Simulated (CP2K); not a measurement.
Two runs for the N K edge of nitrogen. Run A: CP2K XAS_TDP, all-electron GAPW, PBEh(45%), aug-cc-pVTZ, TDA, no relativity. Run B differs in one setting.

First lines with a strength over 0.0015. A:

```
                     atom  energy (eV)  states  strength, one atom
N1 (bonded to N), 2 alike       395.77       2              0.1293
                                402.03       1              0.0041
                                402.87       2              0.0075
                                404.84       2              0.0051
                                411.29       1              0.0206
```

B:

```
                     atom  energy (eV)  states  strength, one atom
N1 (bonded to N), 2 alike       396.00       2              0.1290
                                402.31       1              0.0041
                                403.16       2              0.0076
                                405.14       2              0.0050
                                411.55       1              0.0208
```

Question: Which was it: GW2X switched on, scalar relativity switched on, the basis, the functional?

Scalar relativity switched on. Relativity shifts all lines of an element by nearly the same amount and keeps their strengths. Against PBEh(45%) in aug-cc-pVTZ, the leading line moves by +0.23 eV, to 396.00 eV. The next line of N1 over the strength cut lies 6.31 eV higher, against 6.26.

Wall times of the underlying runs (CP2K, core-level spectrum, PBEh(45%), all-electron, N2, 2 atoms, basis aug-cc-pVTZ): 2 runs, 15 to 16 s each, on 2 threads of Arm Neoverse V2, shared host.

[Banner, clock and machine lines of the logs are left out without a mark of their own.]

[Logs are printed without paths, hosts, clocks, repeated set-up lines and the standing remarks that a program may print on its own settings, such as how far it seeks lower states.]

[Hosts, paths, dates, database ids (printed as entryN), source tags and the programs' standing remarks are cut or masked in the printed files.]
